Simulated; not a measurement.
# Ti2NCl2 MXene bilayer, AA: dipole of the cell against applied field, fitted and tested on a withheld row

System: Ti2NCl2 MXene bilayer, AA, 4 Cl, 4 Ti and 2 N in the cell. Cell as run: a = 3.199, b = 3.199, c = 31.816 Å, angles 90.0, 90.0, 120.0°, 10 atoms. From the study “Ti2NCl2 MXene bilayer (AA) in a perpendicular field”.

Method: plane-wave DFT, PBE-D3(BJ), built-in PAW (set soft_1); response to a field along the normal, atoms held; PAW set soft_1. The program's warnings: vacuum below Fermi and xc potential rough in thin density. There is no gap over 0.03 eV, with or without the field. The main runs have no spin polarisation; a magnetic state could lie lower and would change these results.

The table, with one value held back:

```
applied field (V/Å)  dipole of the cell (e·Å)
              -0.05                   -0.0373
                  0                    0.0000
               0.05                    0.0373
                0.1                    0.0745
                0.2                    0.1490
                0.3                         ?
```

Fit the rows given and predict the dipole of the cell at applied field = 0.3 V/Å.

**Law.** In a weak field the induced dipole is proportional to the field, so the points should lie on a straight line whose intercept is the permanent dipole. In symbols, p = c0 + c1 F, with dipole of the cell in e·Å.

**Fit.** Least squares on 5 rows: the means are 0.06 for F and 0.0447 for the value; the sums about the means are Sxx = 0.037 and Sxy = 0.02757. So c1 = Sxy/Sxx = 0.745135 and c0 = 0.0447 − c1 × 0.06 = -8.1081e-6.

```
applied field (V/Å)  computed       fit  computed − fit
              -0.05   -0.0373  -0.03726        -0.00004
                  0    0.0000  -0.00001         0.00001
               0.05    0.0373   0.03725         0.00005
                0.1    0.0745   0.07451        -0.00001
                0.2    0.1490   0.14902        -0.00002
```

The slope, 0.745 e Å²/V, is the response of the cell; times 14.40 eV Å it is a polarisability volume α of 10.7 Å³. Over the cell's area of 8.863 Å², 4πα/A = 15.2 Å, which in a slab model is d (1 − 1/ε).

**Prediction.** At applied field = 0.3 V/Å the law predicts 0.22353 e·Å. The computed value is 0.2236 e·Å, within one unit of its last digit of the prediction. The row lies beyond the fitted rows, so this is an extrapolation. The miss is of the size of the rounding of the printed values.

Measured cost of this study's runs, whether or not they are used above (PBE-D3(BJ), Ti2NCl2, 10 atoms, k-mesh 18×18×1, cutoff 420 eV), all on 4 threads of Arm Neoverse V1, shared host:

| run | runs | wall time |
| --- | --- | --- |
| SCF, bands and DOS | 2 | 59 to 62 s each |
| SCF and bands | 4 | 39 to 41 s each |

[Logs are printed without paths, hosts, clocks, repeated set-up lines and the standing remarks that a program may print on its own settings, such as how far it seeks lower states.]

[Hosts, paths, dates, database ids (printed as entryN), source tags and the programs' standing remarks are cut or masked in the printed files.]

[Maps of the electrostatic potential energy from the program leave out the sawtooth potential of an applied field or a dipole correction, so their vacuum need not be flat; planar profiles and work functions include it.]
